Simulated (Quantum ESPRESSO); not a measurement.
# Band extrema and thermoelectric coefficients of KScS2 (invented, CuAu-ordered zincblende type), part 2 of 7

Aim: where do the bands of KScS2 (invented, CuAu-ordered zincblende type) have their extrema, how heavy are electrons and holes, and what Seebeck coefficient follows?

Quantum ESPRESSO 7.5; DFT PBE, scalar-relativistic, plane waves, GBRV ultrasoft pseudopotentials.

So far, gap on the ground-state mesh (eV): step 2 (a first look on a coarse mesh) 1.75.

### Step 3. Relaxing the structure

Gaps and masses hang on the geometry, which is therefore relaxed at this level first.

The input, relax.in:

```
 &control
    calculation='vc-relax',
    prefix='x',
    outdir='./tmp',
    pseudo_dir='./pseudo',
    tprnfor=.true.,
    tstress=.true.,
    forc_conv_thr=2.0d-05,
    etot_conv_thr=1.0d-07,
    nstep=40,
 /
 &system
    ibrav=0,
    nat=4,
    ntyp=3,
    ecutwfc=40.0,
    ecutrho=240.0,
    occupations='fixed',
    nbnd=18,
 /
 &electrons
    conv_thr=1.0d-11,
    mixing_beta=0.7,
    electron_maxstep=100,
 /
 &ions
 /
 &cell
    press_conv_thr=0.1,
 /
ATOMIC_SPECIES
 K      39.0983  K.upf
 Sc     44.9559  Sc.upf
 S      32.0600  S.upf
CELL_PARAMETERS angstrom
     4.678530000    0.000000000    0.000000000
     0.000000000    4.678530000    0.000000000
     0.000000000    0.000000000    6.616430000
ATOMIC_POSITIONS crystal
 K      0.000000000   0.000000000   0.000000000
 Sc     0.500000000   0.500000000   0.500000000
 S      0.000000000   0.500000000   0.250000000
 S      0.500000000   0.000000000   0.750000000
K_POINTS automatic
 6 6 4 0 0 0
```

Run with:

```console
$ OMP_NUM_THREADS=1 mpirun -n 4 pw.x -nk 4 -in relax.in > relax.out
```

Log:

```text
[banner, memory and clock lines left out]
Program PWSCF v.7.5

     Message from routine setup:
     using ibrav=0 with symmetry is DISCOURAGED, use correct ibrav instead

     G-vector sticks info

     bravais-lattice index     =            0
     lattice parameter (alat)  =       8.8411  a.u.
     unit-cell volume          =     977.3253 (a.u.)^3
     number of atoms/cell      =            4
     number of atomic types    =            3
     number of electrons       =        32.00
     number of Kohn-Sham states=           18
     kinetic-energy cutoff     =      40.0000  Ry
     charge density cutoff     =     240.0000  Ry
     scf convergence threshold =      1.0E-11
     mixing beta               =       0.7000
     number of iterations used =            8  plain     mixing
     energy convergence thresh.=      1.0E-07
     force convergence thresh. =      2.0E-05
     press convergence thresh. =      1.0E-01
     Exchange-correlation=  SLA  PW   PBX  PBC
                           (   1   4   3   4   0   0   0)
     nstep                     =           40

     celldm(1)=   8.841140  celldm(2)=   0.000000  celldm(3)=   0.000000
     celldm(4)=   0.000000  celldm(5)=   0.000000  celldm(6)=   0.000000

     crystal axes: (cart. coord. in units of alat)
               a(1) = (   1.000000   0.000000   0.000000 )
               a(2) = (   0.000000   1.000000   0.000000 )
               a(3) = (   0.000000   0.000000   1.414211 )

     reciprocal axes: (cart. coord. in units 2 pi/alat)
               b(1) = (  1.000000  0.000000  0.000000 )
               b(2) = (  0.000000  1.000000  0.000000 )
               b(3) = (  0.000000  0.000000  0.707108 )

     PseudoPot. # 1 for K  read from file:
     ./pseudo/K.upf
     Pseudo is Ultrasoft + core correction, Zval =  9.0
     Using radial grid of  841 points,  6 beta functions with:
                l(1) =   0
                l(2) =   0
                l(3) =   1
                l(4) =   1
                l(5) =   2
                l(6) =   2
     Q(r) pseudized with  6 coefficients,  rinner =    1.500   1.500   1.500
                                                       1.500   1.500

     PseudoPot. # 2 for Sc read from file:
     ./pseudo/Sc.upf
     Pseudo is Ultrasoft + core correction, Zval = 11.0
     Using radial grid of  849 points,  6 beta functions with:
                l(1) =   0
                l(2) =   0
                l(3) =   1
                l(4) =   1
                l(5) =   2
                l(6) =   2
     Q(r) pseudized with  6 coefficients,  rinner =    1.200   1.200   1.200
                                                       1.200   1.200

     PseudoPot. # 3 for S  read from file:
     ./pseudo/S.upf
     Pseudo is Ultrasoft + core correction, Zval =  6.0
     Using radial grid of  907 points,  6 beta functions with:
                l(1) =   0
                l(2) =   0
                l(3) =   1
                l(4) =   1
[...]
Q(r) pseudized with  8 coefficients,  rinner =    1.300   1.300   1.300
                                                       1.300   1.300

     atomic species   valence    mass     pseudopotential
     K                 9.00    39.09830     K ( 1.00)
     Sc               11.00    44.95590     Sc( 1.00)
     S                 6.00    32.06000     S ( 1.00)

      8 Sym. Ops. (no inversion) found

   Cartesian axes

     site n.     atom                  positions (alat units)
         1        K      tau(   1) = (   0.0000000   0.0000000   0.0000000  )
         2        Sc     tau(   2) = (   0.5000000   0.5000000   0.7071057  )
         3        S      tau(   3) = (   0.0000000   0.5000000   0.3535528  )
         4        S      tau(   4) = (   0.5000000   0.0000000   1.0606585  )

     number of k points=    30
                       cart. coord. in units 2pi/alat
        k(    1) = (   0.0000000   0.0000000   0.0000000), wk =   0.0138889
        k(    2) = (   0.0000000   0.0000000   0.1767770), wk =   0.0277778
        k(    3) = (   0.0000000   0.0000000  -0.3535540), wk =   0.0138889
        k(    4) = (   0.0000000   0.1666667   0.0000000), wk =   0.0555556
        k(    5) = (   0.0000000   0.1666667   0.1767770), wk =   0.1111111
        k(    6) = (   0.0000000   0.1666667  -0.3535540), wk =   0.0555556
        k(    7) = (   0.0000000   0.3333333   0.0000000), wk =   0.0555556
        k(    8) = (   0.0000000   0.3333333   0.1767770), wk =   0.1111111
        k(    9) = (   0.0000000   0.3333333  -0.3535540), wk =   0.0555556
        k(   10) = (   0.0000000  -0.5000000   0.0000000), wk =   0.0277778
        k(   11) = (   0.0000000  -0.5000000   0.1767770), wk =   0.0555556
        k(   12) = (   0.0000000  -0.5000000  -0.3535540), wk =   0.0277778
        k(   13) = (   0.1666667   0.1666667   0.0000000), wk =   0.0555556
        k(   14) = (   0.1666667   0.1666667   0.1767770), wk =   0.1111111
        k(   15) = (   0.1666667   0.1666667  -0.3535540), wk =   0.0555556
        k(   16) = (   0.1666667   0.3333333   0.0000000), wk =   0.1111111
[...]
Dense  grid:    61477 G-vectors     FFT dimensions: (  45,  45,  64)

     Smooth grid:    33375 G-vectors     FFT dimensions: (  36,  36,  54)

     Check: negative core charge=   -0.000002

     Initial potential from superposition of free atoms

     starting charge      31.4941, renormalised to      32.0000
     Starting wfcs are   29 randomized atomic wfcs

     per-process dynamical memory:    58.8 Mb

     Self-consistent Calculation

     iteration #  1     ecut=    40.00 Ry     beta= 0.70
     Davidson diagonalization with overlap
     ethr =  1.00E-02,  avg # of iterations =  2.0

     total energy              =    -199.19651750 Ry
     estimated scf accuracy    <       1.08745578 Ry

     iteration #  2     ecut=    40.00 Ry     beta= 0.70
     Davidson diagonalization with overlap
     ethr =  3.40E-03,  avg # of iterations = 10.6

     total energy              =    -195.90103052 Ry
     estimated scf accuracy    <      38.23360393 Ry

     iteration #  3     ecut=    40.00 Ry     beta= 0.70
     Davidson diagonalization with overlap
     ethr =  3.40E-03,  avg # of iterations =  8.7

     total energy              =    -199.86941930 Ry
     estimated scf accuracy    <       0.44073822 Ry

     iteration #  4     ecut=    40.00 Ry     beta= 0.70
     Davidson diagonalization with overlap
     ethr =  1.38E-03,  avg # of iterations =  2.0

     total energy              =    -199.81128958 Ry
     estimated scf accuracy    <       0.32934587 Ry

     iteration #  5     ecut=    40.00 Ry     beta= 0.70
[...]
k(   26) = (   0.3772696  -0.5659044   0.1617955), wk =   0.1111111
        k(   27) = (   0.3772696  -0.5659044  -0.3235909), wk =   0.0555556
        k(   28) = (  -0.5659044  -0.5659044   0.0000000), wk =   0.0138889
        k(   29) = (  -0.5659044  -0.5659044   0.1617955), wk =   0.0277778
        k(   30) = (  -0.5659044  -0.5659044  -0.3235909), wk =   0.0138889

     Dense  grid:    52347 G-vectors     FFT dimensions: (  40,  40,  72)

     Smooth grid:    28527 G-vectors     FFT dimensions: (  32,  32,  60)

     Check: negative core charge=   -0.000002

     Initial potential from superposition of free atoms

     starting charge      31.4941, renormalised to      32.0000
     Starting wfcs are   29 randomized atomic wfcs

     per-process dynamical memory:    53.0 Mb

     Self-consistent Calculation

[...]
c_bands:  1 eigenvalues not converged
     c_bands:  1 eigenvalues not converged
     c_bands:  2 eigenvalues not converged
     c_bands:  1 eigenvalues not converged
     c_bands:  2 eigenvalues not converged
     c_bands:  2 eigenvalues not converged
     c_bands:  2 eigenvalues not converged
     c_bands:  2 eigenvalues not converged
[...]
c_bands:  1 eigenvalues not converged
[...]
total energy              =    -199.96596022 Ry
[...]
iteration # 13     ecut=    40.00 Ry     beta= 0.70
     Davidson diagonalization with overlap
     ethr =  4.72E-10,  avg # of iterations =  4.5

     total energy              =    -199.96596026 Ry
     estimated scf accuracy    <       0.00000003 Ry

     iteration # 14     ecut=    40.00 Ry     beta= 0.70
     Davidson diagonalization with overlap
     ethr =  8.61E-11,  avg # of iterations =  4.2

     total energy              =    -199.96596027 Ry
     estimated scf accuracy    <          9.7E-10 Ry

     iteration # 15     ecut=    40.00 Ry     beta= 0.70
     Davidson diagonalization with overlap
     ethr =  3.02E-12,  avg # of iterations =  9.7

     total energy              =    -199.96596027 Ry
     estimated scf accuracy    <          2.6E-09 Ry

     iteration # 16     ecut=    40.00 Ry     beta= 0.70
     Davidson diagonalization with overlap
     ethr =  3.02E-12,  avg # of iterations =  5.3

     total energy              =    -199.96596027 Ry
     estimated scf accuracy    <          1.2E-10 Ry

     iteration # 17     ecut=    40.00 Ry     beta= 0.70
     Davidson diagonalization with overlap
     ethr =  3.69E-13,  avg # of iterations =  4.1

     total energy              =    -199.96596027 Ry
     estimated scf accuracy    <          1.1E-11 Ry

     iteration # 18     ecut=    40.00 Ry     beta= 0.70
     Davidson diagonalization with overlap
     ethr =  1.00E-13,  avg # of iterations =  5.6

     total energy              =    -199.96596027 Ry
     estimated scf accuracy    <          2.6E-11 Ry

     iteration # 19     ecut=    40.00 Ry     beta= 0.70
     Davidson diagonalization with overlap
     ethr =  1.00E-13,  avg # of iterations =  1.4

     total energy              =    -199.96596027 Ry
     estimated scf accuracy    <          1.2E-11 Ry

     iteration # 20     ecut=    40.00 Ry     beta= 0.70
     Davidson diagonalization with overlap
     ethr =  1.00E-13,  avg # of iterations =  2.5

     End of self-consistent calculation

          k = 0.0000 0.0000 0.0000 (  3579 PWs)   bands (ev):

[...]
k = 0.0000 0.0000 0.1618 (  3532 PWs)   bands (ev):

[...]
k = 0.0000 0.0000-0.3236 (  3556 PWs)   bands (ev):

[...]
k =-0.0000 0.1886 0.0000 (  3544 PWs)   bands (ev):

[...]
k =-0.0000 0.1886 0.1618 (  3551 PWs)   bands (ev):

[...]
k =-0.0000 0.1886-0.3236 (  3550 PWs)   bands (ev):

[...]
k =-0.0000 0.3773 0.0000 (  3556 PWs)   bands (ev):

[...]
k =-0.0000 0.3773 0.1618 (  3562 PWs)   bands (ev):

[...]
k =-0.0000 0.3773-0.3236 (  3560 PWs)   bands (ev):

[...]
k = 0.0000-0.5659 0.0000 (  3572 PWs)   bands (ev):

[...]
k = 0.0000-0.5659 0.1618 (  3562 PWs)   bands (ev):

[...]
k = 0.0000-0.5659-0.3236 (  3572 PWs)   bands (ev):

[...]
k = 0.1886 0.1886 0.0000 (  3551 PWs)   bands (ev):

[...]
k = 0.1886 0.1886 0.1618 (  3549 PWs)   bands (ev):

[...]
k = 0.1886 0.1886-0.3236 (  3562 PWs)   bands (ev):

[...]
k = 0.1886 0.3773 0.0000 (  3561 PWs)   bands (ev):

[...]
k = 0.1886 0.3773 0.1618 (  3557 PWs)   bands (ev):

[...]
k = 0.1886 0.3773-0.3236 (  3556 PWs)   bands (ev):

[...]
k = 0.1886-0.5659 0.0000 (  3564 PWs)   bands (ev):

[...]
k = 0.1886-0.5659 0.1618 (  3570 PWs)   bands (ev):

[...]
k = 0.1886-0.5659-0.3236 (  3576 PWs)   bands (ev):

[...]
k = 0.3773 0.3773 0.0000 (  3571 PWs)   bands (ev):

[...]
k = 0.3773 0.3773 0.1618 (  3565 PWs)   bands (ev):

[...]
5.6519   5.8603

          k = 0.3773 0.3773-0.3236 (  3570 PWs)   bands (ev):

[...]
5.6818   5.8445

          k = 0.3773-0.5659 0.0000 (  3578 PWs)   bands (ev):

[...]
5.6418   5.6740

          k = 0.3773-0.5659 0.1618 (  3572 PWs)   bands (ev):

[...]
5.6388   5.6864

          k = 0.3773-0.5659-0.3236 (  3556 PWs)   bands (ev):

   -45.6214 -26.0541 -24.3137 -24.2359 -24.2278  -9.7399  -9.6951  -9.5028
    -7.3840  -7.3570   0.7546   1.3144   1.4233   2.0062   2.1280   2.5028
     5.6363   5.6964

          k =-0.5659-0.5659 0.0000 (  3568 PWs)   bands (ev):

   -45.6211 -26.0521 -24.3125 -24.2354 -24.2354  -9.7345  -9.7345  -9.4873
    -7.3346  -7.3346   0.6347   1.0625   1.5074   2.1975   2.1975   2.6994
     5.4927   5.4927

          k =-0.5659-0.5659 0.1618 (  3556 PWs)   bands (ev):

   -45.6211 -26.0521 -24.3125 -24.2354 -24.2354  -9.7343  -9.7343  -9.4874
    -7.3349  -7.3349   0.6726   1.1426   1.4586   2.2027   2.2027   2.5530
     5.4866   5.4866

          k =-0.5659-0.5659-0.3236 (  3536 PWs)   bands (ev):

   -45.6211 -26.0521 -24.3125 -24.2354 -24.2354  -9.7341  -9.7341  -9.4872
    -7.3353  -7.3353   0.7157   1.2394   1.4046   2.2080   2.2080   2.3936
     5.4805   5.4805

     highest occupied, lowest unoccupied level (ev):     2.8471    5.4805

!    total energy              =    -199.96596027 Ry
     estimated scf accuracy    <          1.4E-13 Ry

     The total energy is the sum of the following terms:
     one-electron contribution =     -99.46830290 Ry
     hartree contribution      =      56.62459421 Ry
     xc contribution           =     -39.38817541 Ry
     ewald contribution        =    -117.73407617 Ry

     convergence has been achieved in  20 iterations

     Forces acting on atoms (cartesian axes, Ry/au):

     atom    1 type  1   force =     0.00000000    0.00000000    0.00000000
     atom    2 type  2   force =     0.00000000    0.00000000    0.00000000
     atom    3 type  3   force =     0.00000000    0.00000000   -0.00003008
     atom    4 type  3   force =     0.00000000    0.00000000    0.00003008

     Total force =     0.000043     Total SCF correction =     0.000000

     Computing stress (Cartesian axis) and pressure

          total   stress  (Ry/bohr**3)                   (kbar)     P=       -1.27
  -0.00001807  -0.00000000   0.00000000           -2.66       -0.00        0.00
  -0.00000000  -0.00001807   0.00000000           -0.00       -2.66        0.00
   0.00000000   0.00000000   0.00001016            0.00        0.00        1.49

     XML data file, charge density, pseudopotentials, collected wavefunctions
```

The job ended after 6.8 min (4 MPI ranks of Arm Neoverse V2, shared host; peak memory 0.15 GiB; 27 min of CPU time).

Step by step:

| step | energy less that of the first step (eV) | largest force (eV/Å) | volume (Å³) |
| --- | --- | --- | --- |
| 1 | 0.0000 | 2.7292 | 144.82 |
| 2 | -0.4228 | 2.5261 | 140.90 |
| 3 | -0.9837 | 2.1545 | 135.16 |
| 4 | -1.6136 | 1.4281 | 127.04 |
| 5 | -1.9066 | 0.1022 | 116.35 |
| 6 | -1.9426 | 0.2391 | 119.46 |
| 7 | -1.9644 | 0.2338 | 120.89 |
| 8 | -1.9936 | 0.1597 | 122.57 |
| 9 | -2.0254 | 0.0287 | 124.73 |
| 10 | -2.0487 | 0.1484 | 127.51 |
| 11 | -2.0555 | 0.1879 | 128.30 |
| 12 | -2.0681 | 0.2087 | 128.94 |
| 13 | -2.0888 | 0.1888 | 128.92 |
| 14 | -2.1096 | 0.0765 | 127.03 |
| 15 | -2.1182 | 0.0342 | 124.99 |
| 16 | -2.1209 | 0.0072 | 123.40 |
| 17 | -2.1210 | 0.0008 | 123.52 |
| 18 | -2.1210 | 0.0000 | 123.53 |
| 19 | -2.1146 | 0.0008 | 123.53 |

| conventional cell, symmetrised | before | after | change |
| --- | --- | --- | --- |
| a (Å) | 4.679 | 4.134 | -11.6 % |
| b (Å) | 4.679 | 4.134 | -11.6 % |
| c (Å) | 6.616 | 7.229 | +9.3 % |
| volume (Å³/atom) | 36.21 | 30.88 | -14.7 % |

The atoms that moved most (Å, as changes of fractional coordinates times the final cell):

| atom | dx | dy | dz | length |
| --- | --- | --- | --- | --- |
| S4 | 0.000 | 0.000 | -0.463 | 0.463 |
| S3 | 0.000 | 0.000 | 0.463 | 0.463 |

This step gave:

| Property | Result |
| --- | --- |
| free energy | -2720.6755 eV |
| energy per atom | -680.1689 eV |
| volume per atom | 30.88 Å³ |
| pressure | -0.1277 GPa |
| gap on the ground-state mesh | 2.633 eV |

The relaxation ends with a largest force of 7.7e-4 eV/Å.

(Continued in part 3 of 7.)

[Launcher and loader lines and one remark on files are left out of these logs.]

[Logs are printed without paths, hosts, clocks, repeated set-up lines and the standing remarks that a program may print on its own settings, such as how far it seeks lower states.]

[Hosts, paths, dates, database ids (printed as entryN), source tags and the programs' standing remarks are cut or masked in the printed files.]
